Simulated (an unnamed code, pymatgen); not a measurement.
**Ti2Si2Pb: calculated diffraction lines**

Space group I4/mmm (no. 139), a = 4.3075 Å, c = 10.5266 Å.

```csv
site,atom,x,y,z
2a,Pb,0,0,0
4d,Ti,1/2,0,1/4
4e,Si,0,0,0.3856
```

A made-up structure: cell and coordinates come from a PBE relaxation of a made-up starting structure.

Give the powder pattern for Cu Kα1 X-rays, λ = 1.54056 Å, 2θ from 10° to 90° (lines of intensity 1 or more; no thermal factor).

```csv
2θ (°),d (Å),I,hkl
16.831,5.2633,17.3,002
22.281,3.9866,74.8,101
29.298,3.0458,21.4,110
32.896,2.7205,64.4,103
33.978,2.6362,100.0,112
34.039,2.6316,15.7,004
41.912,2.1537,37.4,200
45.466,1.9933,7.0,202
45.514,1.9913,1.8,114
47.971,1.8949,21.9,211
48.063,1.8915,26.4,105
54.279,1.6886,31.6,213
55.052,1.6667,15.8,204
60.768,1.5229,12.2,220
60.885,1.5203,14.8,116
63.544,1.4629,2.9,222
65.564,1.4226,4.4,301
65.639,1.4212,21.1,215
65.714,1.4198,5.8,107
68.873,1.3621,4.4,310
68.983,1.3602,1.4,206
70.852,1.3289,7.3,303
71.482,1.3187,22.5,312
71.518,1.3181,7.2,224
71.662,1.3158,3.6,008
79.100,1.2097,1.0,314
79.240,1.2079,2.9,118
80.918,1.1871,5.1,321
80.987,1.1862,6.1,305
81.056,1.1854,6.7,217
85.861,1.1309,9.2,323
86.066,1.1287,1.9,109
86.630,1.1228,8.9,208
```

The strongest lines are 112 at 33.98°, 101 at 22.28° and 103 at 32.90°. Calculated with pymatgen: kinematic powder X-ray diffraction, neutral independent atoms without anomalous dispersion, Lorentz-polarisation factor of an unpolarised beam without monochromator.

Intensity goes as |F|² × multiplicity × Lorentz-polarisation factor, with F = Σ f exp(−B s²) × Σ exp 2πi(hx + ky + lz) over the elements, s = sin θ/λ (f in electrons):

| hkl | s (Å⁻¹) | Pb: f·T × phase sum | Ti: f·T × phase sum | Si: f·T × phase sum | abs F | m | LP | I |
| --- | --- | --- | --- | --- | --- | --- | --- | --- |
| 112 | 0.190 | 70.41 × (2.00) | 16.37 × (4.00) | 9.89 × (0.53) | 211.6 | 8 | 20.7 | 100.0 |
| 220 | 0.328 | 59.57 × (2.00) | 12.49 × (4.00) | 7.90 × (4.00) | 200.7 | 4 | 5.6 | 12.2 |
| 200 | 0.232 | 66.95 × (2.00) | 15.05 × (4.00) | 9.12 × (4.00) | 230.6 | 4 | 13.0 | 37.4 |

For 112, |F| is 86 % of what all atoms in phase would give; for 220 it is 100 %.

Q: Which lines appear with neutrons of λ = 1.225 Å between 0° and 80°, and how strong are they (lines of intensity 1 or more; no thermal factor)?

```csv
2θ (°),d (Å),I,hkl
13.366,5.2633,73.7,002
17.676,3.9866,5.6,101
23.202,3.0458,100.0,110
26.023,2.7205,51.9,103
26.870,2.6362,3.3,112
26.917,2.6316,1.9,004
33.045,2.1537,9.9,200
35.791,1.9933,44.1,202
35.828,1.9913,10.0,114
37.718,1.8949,2.6,211
37.788,1.8915,37.6,105
40.867,1.7544,4.9,006
42.535,1.6886,41.8,213
43.122,1.6667,3.1,204
47.430,1.5229,5.2,220
49.503,1.4629,24.9,222
51.059,1.4212,44.5,215
51.114,1.4198,3.6,107
53.444,1.3621,43.9,310
53.525,1.3602,12.3,206
54.893,1.3289,13.6,303
55.353,1.3187,1.8,312
55.379,1.3181,2.1,224
55.484,1.3158,1.6,008
60.839,1.2097,8.1,314
60.938,1.2079,32.5,118
62.126,1.1871,1.1,321
62.175,1.1862,16.4,305
62.224,1.1854,5.3,217
64.360,1.1501,9.3,226
65.584,1.1309,20.8,323
66.116,1.1228,4.9,208
69.330,1.0769,2.9,400
70.980,1.0550,14.4,402
71.163,1.0527,5.5,0 0 10
72.241,1.0390,26.6,325
72.287,1.0385,2.2,307
74.211,1.0153,13.7,330
75.428,1.0013,17.3,413
75.840,0.9967,1.3,404
75.929,0.9957,4.1,228
75.996,0.9949,2.6,1 1 10
78.976,0.9632,4.9,420
```

The strongest lines are 110 at 23.20°, 002 at 13.37° and 103 at 26.02°. These are simulated lines (pymatgen; kinematic powder neutron diffraction, constant wavelength, bound coherent scattering lengths of natural elements, Lorentz factor 1/(sin² θ cos θ), nuclear scattering alone).

Intensity goes as |F|² × multiplicity × Lorentz factor, with F = Σ b exp(−B s²) × Σ exp 2πi(hx + ky + lz) over the elements, s = sin θ/λ (b in fm):

| hkl | s (Å⁻¹) | Pb: b·T × phase sum | Ti: b·T × phase sum | Si: b·T × phase sum | abs F | m | L | I |
| --- | --- | --- | --- | --- | --- | --- | --- | --- |
| 110 | 0.164 | 9.40 × (2.00) | -3.44 × (-4.00) | 4.15 × (4.00) | 49.2 | 4 | 25.2 | 100.0 |
| 105 | 0.264 | 9.40 × (2.00) | -3.44 × (0.00) | 4.15 × (3.60) | 33.7 | 8 | 10.1 | 37.6 |
| 202 | 0.251 | 9.40 × (2.00) | -3.44 × (-4.00) | 4.15 × (0.53) | 34.8 | 8 | 11.1 | 44.1 |

For 110, |F| is 100 % of what all atoms in phase would give; for 105 it is 69 %.

Scattering powers: Pb Z = 82, b = 9.405 fm, Ti Z = 22, b = -3.438 fm and Si Z = 14, b = 4.1491 fm. Ti scatters neutrons with a negative length.

Measured cost of the runs behind these results (Ti2Si2Pb), all on 4 threads of Arm Neoverse V2, shared host:

| program | run | level | atoms | k-mesh | cutoff | wall time |
| --- | --- | --- | --- | --- | --- | --- |
| pymatgen | X-ray powder pattern | – | – | – | – | 1.1 s |
| pymatgen | neutron powder pattern | – | – | – | – | 1.1 s |
| unnamed code | cell relaxation | PBE | 5 | 9×9×9 | 420 eV | 13 s |

[Logs are printed without paths, hosts, clocks, repeated set-up lines and the standing remarks that a program may print on its own settings, such as how far it seeks lower states.]

[A formula made up here can match a known compound.]
